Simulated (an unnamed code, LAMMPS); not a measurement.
# Liquid mixture of pyrrole and H2O at 300 K (156 atoms): cost and accuracy of settings, part 3 of 4

One fixed geometry of liquid mixture of pyrrole and H2O at 300 K (156 atoms) is solved on a ladder of settings. A setting counts as converged where the r.m.s. difference of forces stays under 1 % of the r.m.s. force.

unnamed code; Kohn-Sham DFT, PBE+D4, PAW (set soft_2), plane waves.

The cell: 60 C, 15 N, 79 H and 2 O. The network of contacts between molecules at the start is that of the classical potential that made the cell. The density was typed from a rule of thumb and may lie off the real one at this temperature. Only the Γ point is sampled in the main run, in a cell whose shortest periodic width is 12 Å.

So far. Step 8 (Spin polarised): Forces differ from the reference by 0.014 meV/Å r.m.s., 0.0014 % of their size. The run ended on the unpolarised solution; from a start without moments that doesn't show that none is preferred. Step 9 (Cutoff 300 eV): Forces differ from the reference by 92 meV/Å r.m.s., 8.7 % of their size, far over a tolerance of 1 %; the energy by +101 meV/atom, the pressure by +0.98 GPa and the gap by -0.011 eV. The setting is coarser than the default on purpose.

## (10) Functional PBE0+D4

PBE0 mixes in a quarter of exact exchange at all ranges. Besides, the parameters of the dispersion term change with the functional.

This step: Kohn-Sham DFT, PBE0+D4, PAW (set soft_2), plane waves (unnamed code).

The input, input.yaml:

```yaml
crystal:
  lattice:
    - [12.12516, 0.0, 0.0]
    - [0.0, 12.12516, 0.0]
    - [0.0, 0.0, 12.12516]
  atoms:
    [... the 156 atom lines of step 3 ...]
kpoints:
  mp_grid: { grid: [1, 1, 1] }
hamiltonian:
  xc: pbe0
  dispersion: d4
scf:
  occupations: { method: fixed }
output:
  forces: true
  stress: true
  populations: intrinsic
  dos:
    method: { smearing: { sigma: 0.15 } }
    de: 0.1
    projected: { site_lists: { C: [C], H: [H], "N": ["N"], O: [O] } }
  eigenvalues: true
```

Run with:

```bash
> dft run input.yaml --threads 8 --pin off --max-ram 15872MiB --backend cpu --events-out ev --progress --plain --runs-dir out
```

Numbers of over 12 decimals in the logs are rounded to 6 here.

Output:

```text
Warning: output.stress: scf.convergence.dr2_threshold = 1e-7 eV (the SCF's general default) is looser than the 1.6e-9 eV advised for a printed stress (1e-10 eV for each atom of the cell: 156, of which 16 are counted). What an SCF threshold leaves in a stress goes as its square root, and in the free energy as the threshold itself, and one threshold admits the most on a small cell: [...]
Warning: output.stress: scf.exx.energy_threshold = 1e-6 eV is looser than the 1.6e-7 eV advised for a stress under a hybrid functional (1e-8 eV for each atom of the cell: 156, of which 16 are counted). Every SCF of the exchange loop can meet its threshold on dr2 while the loop round them stops early: [...]
[...]
davidson cushion auto → on  (no smearing: the cushion is to keep the highest requested band from converging to the state above it; pin scf.eigensolver.cushion to override)
Crystal: 156 atoms, lattice volume = 1782.635 Å³
Basis set: ecut = 420 eV, 34889 PW (Γ), exchange–correlation on 180×180×180 points (8 copies of the dense FFT grid, shifted against one another)
Bands: 359, of which v1, the nominal top of the filled ones, is band 203 counted from 1 (202 counted from 0)
Symmetry: 1 space group operations
[...]
k-points: 1
[...]
SCF iter   1: F=—  HF=-23211.405351 eV  |F-HF|=—  |Δ(HF+E_count)|=         —  Δρ=7.83e-3  dr2=1.57e0  ethr=1.77e-3  ⟨swp⟩=9.0  Hψ=2009  notcnv=0
[...]
iter 5 solved again at ethr=2.70e-7 eV; its pass at ethr=5.43e-6 eV (dr2=1.10e-3 eV) is discarded
SCF iter   5: F=-23211.079982 eV  HF=-23211.079977 eV  |F-HF|=4.64e-6  |Δ(HF+E_count)|=   9.12e-4  Δρ=2.72e-4  dr2=1.09e-3  ethr=2.70e-7  ⟨swp⟩=3.0  Hψ=1787  notcnv=0
SCF 1 stopped early in 5 iterations: F = -23211.079982 eV  dr2 = 1.09e-3
[...]
Exchange kernel: α = 0.2500, full range, Wigner–Seitz truncation, v(0) = 5038.6922 eV·Å³, q-mesh 1×1×1, nearest image of the exchange supercell L = 12.13 Å, pair-density grid 60×60×60, without the augmentation charges, whose exchange is taken in its separable form (sized by the pseudopotential files, 81×81×81 at the most)
Frozen-core exchange: fock
SCF iter   1: F=—  HF=-23216.025328 eV  |F-HF|=—  |Δ(HF+E_count)|=         —  Δρ=5.34e-3  dr2=2.65e-1  ethr=2.69e-6  ⟨swp⟩=9.0  Hψ=2107  notcnv=0
[...]
SCF iter   6: F=—  HF=-23216.043555 eV  |F-HF|=—  |Δ(HF+E_count)|=   1.92e-3  Δρ=1.33e-4  dr2=3.78e-4  ethr=1.29e-8  ⟨swp⟩=6.0  Hψ=1429  notcnv=0
SCF iter   7: F=-23216.043448 eV  HF=-23216.043452 eV  |F-HF|=4.34e-6  |Δ(HF+E_count)|=   1.03e-4  Δρ=2.14e-5  dr2=2.44e-5  ethr=1.29e-8  ⟨swp⟩=4.0  Hψ=1195  notcnv=0
SCF 2 stopped early in 7 iterations: F = -23216.043448 eV  dr2 = 2.44e-5
  Residual-converged pass: ⟨swp⟩=3.0  Hψ=836  notcnv=0  max |occ|·‖R‖ = 5.3e-6 eV (tolerance 6.7e-6 eV)  dr2=2.44e-5  dr2_onsite=1.70e-7  max |Δocc| = 0.0e0
[...]
hybrid outer 1: dexx = +1.242e-1 eV, tail = 9.16e-5 eV
[...]
Frozen-core exchange: fock
SCF iter   1: F=—  HF=-23216.043050 eV  |F-HF|=—  |Δ(HF+E_count)|=         —  Δρ=3.07e-5  dr2=1.91e-5  ethr=1.13e-7  ⟨swp⟩=7.0  Hψ=937  notcnv=0
[...]
SCF iter   5: F=—  HF=-23216.043050 eV  |F-HF|=—  |Δ(HF+E_count)|=   2.13e-7  Δρ=1.53e-6  dr2=3.06e-8  ethr=6.72e-12  ⟨swp⟩=11.0  Hψ=1367  notcnv=0
SCF iter   6: F=-23216.043050 eV  HF=-23216.043050 eV  |F-HF|=6.26e-10  |Δ(HF+E_count)|=   6.77e-9  Δρ=3.75e-7  dr2=6.66e-9  ethr=5.62e-12  ⟨swp⟩=3.0  Hψ=809  notcnv=0
SCF 3 converged in 6 iterations: F = -23216.043050 eV  dr2 = 6.66e-9
[...]
hybrid outer 2: dexx = +5.025e-6 eV, tail = 1.87e-8 eV, Δε = 1.61e-3 eV (about 2.77e-5 eV left of the loop's levels), ΔF = 4.32e-3 eV/Å (tail 3.26e-4)
hybrid SCF converged: 2 outer / 13 inner (+5 warm-up), last move |dexx| = 5.03e-6 eV, tail = 1.87e-8 eV
[...]
Free energy (F): -23216.043050 eV
Frozen-core exchange: fock
[...]
Internal energy: -23216.043050 eV  (E = F + TS)
E sigma→0 (E₀):  -23216.043050 eV
Fermi energy:    -0.924442 eV
[...]
Σ components = -23216.043050   (vs F -23216.043050, Δ=-3.64e-12)
--- Forces (eV/Å), atoms counted from 1 ---
  atom   1  C     -0.78859570    -0.08592712     0.82756772
  atom   2  C      0.27131575     0.05220471    -0.46583919
  atom   3  C      0.38382452     0.49919543     0.50702538
  atom   4  N     -0.97841462    -1.01897568    -0.32590956
[...]
atom 156  H      1.40685702    -0.30095469    -0.38802683
  max |Σ_I F_I| component: 8.41e-5 eV/Å
--- Stress (GPa, compression-positive) ---
       -2.589277      -0.304722       0.247190
       -0.304722       0.684626      -0.058280
        0.247191      -0.058280      -0.596009
  P = ⅓ Tr σ = -0.8336 GPa (-8.336 kbar)
--- Band table (eV) ---
[...]
--- intrinsic populations: 156 sites ---
  site symbol       q [e]
     0      C      4.2444
     1      C      4.2417
     2      C      4.1486
[...]
155      H      0.6178
  spilling = -0.000000 (of n_electrons = 406.000000)
```

Run time: 2.9 min. Hardware: 8 threads of Arm Neoverse V2, shared host; peak memory 5.1 GiB; 22 min of CPU time.

The program notes that the exchange threshold is loose for the stress and the SCF threshold is loose for the stress.

Forces differ from the reference by 211 meV/Å r.m.s., 20 % of their size; the pressure by -2.5 GPa and the gap by +1.7 eV. It took 2.9 min and 18 cycles; the reference's time can't be set against it, since the two runs asked for unlike analyses.

## (11) Functional RPBE+D4

This functional strengthens the gradient correction of exchange, which tends to weaken binding against PBE. Besides, the parameters of the dispersion term change with the functional.

This step: Kohn-Sham DFT, RPBE+D4, PAW (set soft_2), plane waves (unnamed code).

input.yaml, as its differences from that of step 10:

```diff
@@ -10,3 +10,3 @@
 hamiltonian:
-  xc: pbe0
+  xc: rpbe
   dispersion: d4
@@ -19,3 +19,3 @@
   dos:
-    method: { smearing: { sigma: 0.15 } }
+    method: { smearing: { sigma: 0.08 } }
     de: 0.1
```

Output:

```text
[...]
Crystal: 156 atoms, lattice volume = 1782.635 Å³
Basis set: ecut = 420 eV, 34889 PW (Γ), exchange–correlation on 180×180×180 points (8 copies of the dense FFT grid, shifted against one another)
Bands: 359, of which v1, the nominal top of the filled ones, is band 203 counted from 1 (202 counted from 0)
Symmetry: 1 space group operations
[...]
k-points: 1
[...]
SCF iter   1: F=—  HF=-23340.926476 eV  |F-HF|=—  |Δ(HF+E_count)|=         —  Δρ=8.25e-3  dr2=1.58e0  ethr=1.77e-3  ⟨swp⟩=5.0  Hψ=1251  notcnv=0  defer=151
[...]
SCF iter   9: F=—  HF=-23340.632067 eV  |F-HF|=—  |Δ(HF+E_count)|=   5.30e-7  Δρ=2.68e-6  dr2=1.51e-7  ethr=5.80e-10  ⟨swp⟩=2.0  Hψ=395  notcnv=0  defer=154
SCF iter  10: F=-23340.632067 eV  HF=-23340.632067 eV  |F-HF|=3.64e-8  |Δ(HF+E_count)|=   4.70e-8  Δρ=1.31e-6  dr2=3.74e-8  ethr=2.46e-11  ⟨swp⟩=16.0  Hψ=2672  notcnv=0
SCF 1 converged in 10 iterations: F = -23340.632067 eV  dr2 = 3.74e-8
[...]
SCF converged after 10 iterations
Free energy (F): -23340.632067 eV
[...]
Internal energy: -23340.632067 eV  (E = F + TS)
E sigma→0 (E₀):  -23340.632067 eV
Fermi energy:    0.200382 eV
[...]
Σ components = -23340.632067   (vs F -23340.632067, Δ=0.00e0)
--- Forces (eV/Å), atoms counted from 1 ---
  atom   1  C     -1.22671338    -0.30873236     0.82035481
  atom   2  C     -0.15497326    -0.15271546    -0.79501612
  atom   3  C      0.70348905     0.51637805    -0.07004432
  atom   4  N     -0.46283964    -0.67529004    -0.22252529
[...]
atom 156  H      1.01119226    -0.17417045    -0.48828428
  max |Σ_I F_I| component: 5.93e-5 eV/Å
--- Stress (GPa, compression-positive) ---
        0.649251      -0.694746       0.272050
       -0.694746       3.787648       0.281047
        0.272050       0.281047       2.218913
  P = ⅓ Tr σ = 2.2186 GPa (22.186 kbar)
--- Band table (eV) ---
[...]
--- intrinsic populations: 156 sites ---
  site symbol       q [e]
     0      C      4.2380
     1      C      4.2354
     2      C      4.1519
[...]
155      H      0.6270
  spilling = -0.000000 (of n_electrons = 406.000000)
```

The job ended after 14 s (8 threads; peak memory 2.2 GiB).

Forces differ from the reference by 121 meV/Å r.m.s., 11 % of their size; the pressure by +0.56 GPa and the gap by -0.018 eV.

## (12) Another try, on a changed input

A doubtful change is made on purpose, to see how the program answers.

This step: Kohn-Sham DFT, PBE+D4, PAW (set soft_2), plane waves (unnamed code).

The input, input.yaml:

```yaml
crystal:
  lattice:
    - [12.12516, 0.0, 0.0]
    - [0.0, 12.12516, 0.0]
    - [0.0, 0.0, 12.12516]
  atoms:
    - { symbol: C, position: [0.29291, 0.13015, 0.9871], spin: 2.0 }
    - { symbol: C, position: [0.32416, 0.13281, 0.87438] }
    - { symbol: C, position: [0.43104, 0.17581, 0.87252] }
    - { symbol: "N", position: [0.46027, 0.2039, 0.97999] }
    - { symbol: C, position: [0.37864, 0.17316, 0.05208] }
    - { symbol: H, position: [0.2101, 0.10073, 0.01659] }
    - { symbol: H, position: [0.27103, 0.10505, 0.80268] }
    - { symbol: H, position: [0.49237, 0.19222, 0.80718] }
    - { symbol: H, position: [0.53512, 0.2218, 0.00975] }
    - { symbol: H, position: [0.38982, 0.1688, 0.13845] }
    - { symbol: C, position: [0.22381, 0.84485, 0.79417] }
    - { symbol: C, position: [0.12216, 0.79341, 0.78897] }
    - { symbol: C, position: [0.13547, 0.69392, 0.74201] }
    - { symbol: "N", position: [0.24883, 0.6783, 0.72619] }
    - { symbol: C, position: [0.30152, 0.77324, 0.76045] }
    - { symbol: H, position: [0.24562, 0.92196, 0.83404] }
    - { symbol: H, position: [0.04156, 0.82773, 0.81813] }
    - { symbol: H, position: [0.07657, 0.63012, 0.72167] }
    - { symbol: H, position: [0.28249, 0.60706, 0.69701] }
    - { symbol: H, position: [0.39197, 0.77855, 0.76107] }
    - { symbol: C, position: [0.21029, 0.54361, 0.1228] }
    - { symbol: C, position: [0.20681, 0.57051, 0.01006] }
    - { symbol: C, position: [0.27044, 0.48788, 0.95777] }
    - { symbol: "N", position: [0.29608, 0.40896, 0.0327] }
    - { symbol: C, position: [0.27678, 0.45142, 0.13694] }
    - { symbol: H, position: [0.16595, 0.58943, 0.18285] }
    - { symbol: H, position: [0.16798, 0.63982, 0.97122] }
    - { symbol: H, position: [0.27467, 0.47178, 0.87145] }
    - { symbol: H, position: [0.3343, 0.33432, 0.01088] }
    - { symbol: H, position: [0.29953, 0.40914, 0.20926] }
    - { symbol: C, position: [0.6114, 0.57548, 0.42112] }
    - { symbol: C, position: [0.62284, 0.63516, 0.51143] }
    [... 118 atom lines left out ...]
    - { symbol: O, position: [0.04688, 0.75998, 0.26775] }
    - { symbol: H, position: [0.98914, 0.75086, 0.20956] }
    - { symbol: H, position: [0.01071, 0.76641, 0.34159] }
    - { symbol: O, position: [0.2626, 0.7154, 0.3318] }
    - { symbol: H, position: [0.3131, 0.74556, 0.27399] }
    - { symbol: H, position: [0.18485, 0.73647, 0.31408] }
kpoints:
  mp_grid: { grid: [1, 1, 1] }
hamiltonian:
  xc: pbe
  dispersion: d4
scf:
  occupations: { method: fixed }
  max_iter: 80
output:
  forces: true
```

Output:

```text
Error: inconsistent input (magnetization.spin_polarized): false but per-atom `spin:`, `per_species`, `initial_magnetization`, `magnetic_field`, or `spin_locking` is set
```

Run time: 0.02 s. Hardware: 8 threads; peak memory 0.031 GiB.

The run ended with an error.

The program's message: “Error: inconsistent input (magnetization.spin_polarized): false but per-atom `spin:`, `per_species`, `initial_magnetization`, `magnetic_field`, or `spin_locking` is set”

The fault in the input: a moment without spin polarisation (crystal.atoms[0].spin = 2.0 and starting moments = "other"). The fix is to switch spin polarisation on, or take the moment out.

## (13) With scf.mixing.preconditioner = "kerker"

Changed here: scf.mixing.preconditioner = "kerker".

The input, input.yaml:

```yaml
crystal:
  lattice:
    - [12.12516, 0.0, 0.0]
    - [0.0, 12.12516, 0.0]
    - [0.0, 0.0, 12.12516]
  atoms:
    [... the 156 atom lines of step 3 ...]
kpoints:
  mp_grid: { grid: [1, 1, 1] }
hamiltonian:
  xc: pbe
  dispersion: d4
scf:
  occupations: { method: fixed }
  mixing: { preconditioner: kerker }
output:
  forces: true
  stress: true
  populations: true
  dos:
    method: { smearing: { sigma: 0.1 } }
    de: 0.1
    projected: { site_lists: { C: [C], H: [H], "N": ["N"], O: [O] } }
  eigenvalues: true
```

Output:

```text
[...]
Crystal: 156 atoms, lattice volume = 1782.635 Å³
Basis set: ecut = 420 eV, 34889 PW (Γ), exchange–correlation on 180×180×180 points (8 copies of the dense FFT grid, shifted against one another)
Bands: 359, of which v1, the nominal top of the filled ones, is band 203 counted from 1 (202 counted from 0)
Symmetry: 1 space group operations
[...]
k-points: 1
[...]
SCF iter   1: F=—  HF=-23212.120736 eV  |F-HF|=—  |Δ(HF+E_count)|=         —  Δρ=7.86e-3  dr2=1.57e0  ethr=1.77e-3  ⟨swp⟩=5.0  Hψ=1247  notcnv=0  defer=151
SCF iter   2: F=—  HF=-23211.880973 eV  |F-HF|=—  |Δ(HF+E_count)|=   2.40e-1  Δρ=4.16e-3  dr2=5.99e-1  ethr=3.87e-4  ⟨swp⟩=2.0  Hψ=415  notcnv=0  defer=154
[...]
SCF iter  21: F=—  HF=-23211.783835 eV  |F-HF|=—  |Δ(HF+E_count)|=   2.91e-8  Δρ=1.18e-6  dr2=1.16e-7  ethr=4.63e-11  ⟨swp⟩=2.0  Hψ=412  notcnv=0  defer=153
SCF iter  22: F=-23211.783835 eV  HF=-23211.783835 eV  |F-HF|=5.90e-8  |Δ(HF+E_count)|=   2.01e-8  Δρ=8.25e-7  dr2=7.20e-8  ethr=2.46e-11  ⟨swp⟩=19.0  Hψ=2488  notcnv=0
SCF 1 converged in 22 iterations: F = -23211.783835 eV  dr2 = 7.20e-8
[...]
SCF converged after 22 iterations
Free energy (F): -23211.783835 eV
[...]
Internal energy: -23211.783835 eV  (E = F + TS)
E sigma→0 (E₀):  -23211.783835 eV
Fermi energy:    0.073842 eV
[...]
Σ components = -23211.783835   (vs F -23211.783835, Δ=0.00e0)
--- Forces (eV/Å), atoms counted from 1 ---
  atom   1  C     -1.06972738    -0.24973870     0.74600509
  atom   2  C     -0.02665711    -0.09155391    -0.60728472
  atom   3  C      0.58986883     0.51105575     0.11097406
  atom   4  N     -0.74196203    -0.80876593    -0.32800047
[...]
atom 156  H      0.85810803    -0.15718902    -0.50130996
  max |Σ_I F_I| component: 3.75e-5 eV/Å
--- Stress (GPa, compression-positive) ---
        0.089222      -0.572644       0.246883
       -0.572644       3.191766       0.225848
        0.246883       0.225848       1.692349
  P = ⅓ Tr σ = 1.6578 GPa (16.578 kbar)
--- Band table (eV) ---
[...]
--- Löwdin populations: 156 sites ---
  site symbol       q [e]
     0      C      4.1867
     1      C      4.1869
     2      C      4.1025
[...]
155      H      0.6199
  spilling = 0.012935 (of n_electrons = 406.000000)
```

Wall time 19 s (8 threads); peak memory 2.2 GiB; 2.3 min of CPU time.

Forces differ from the reference by 0.017 meV/Å r.m.s., 0.0016 % of their size, well within a tolerance of 1 %.

## (14) The ladder side by side

Differences are against the plane-wave reference (Kohn-Sham DFT, PBE+D4, PAW (set soft_2), plane waves), whose r.m.s. force component is 1.05 eV/Å. Energies are set beside the reference only for runs with its functional, potentials and electron count. The program adds a Pulay correction for the finite basis to its stress, so pressure follows the cutoff otherwise than in a code without one. Times are for 8 threads of Arm Neoverse V2, shared host. The reference's time includes ELF and grids, which some other runs skip.

```tsv
run	Δ force, r.m.s. (meV/Å)	share of r.m.s. force (%)	Δ energy (meV/atom)	Δ pressure (GPa)	Δ gap (eV)	cycles	time	host memory (GiB)
reference	-	-	-	-	-	10	14 s	2.2
norm-conserving potentials (1240 eV)	15.3	1.45	-	-0.0224	-0.0015	12	53 s	8.0
dispersion D3(BJ)+ATM	27.7	2.63	-	0.194	0	10	13 s	2.2
k-mesh 2×2×2	1.16	0.111	-0.016	-2.0e-4	2.0e-4	10	2.2 min	12
support functions high	5.77	0.548	-3.78	-0.0259	0	18	6 min	13
spin polarised §	0.014	0.0014	0	0	0	12	16 s	2.6
cutoff 300 eV	91.6	8.70	101	0.982	-0.0109	10	8.7 s	1.4
functional PBE0+D4	211	20.1	-	-2.49	1.71	18	2.9 min	5.1
functional RPBE+D4	121	11.5	-	0.561	-0.0181	10	14 s	2.2
scf.mixing.preconditioner = "kerker"	0.017	0.0016	0	0	-2.0e-4	22	19 s	2.2
```

§ No starting moments were typed, so this run doesn't test for magnetism.

(Part 3 of 4 ends here.)

[Logs are printed without paths, hosts, clocks, repeated set-up lines and the standing remarks that a program may print on its own settings, such as how far it seeks lower states.]

[Hosts, paths, dates, database ids (printed as entryN), source tags and the programs' standing remarks are cut or masked in the printed files.]
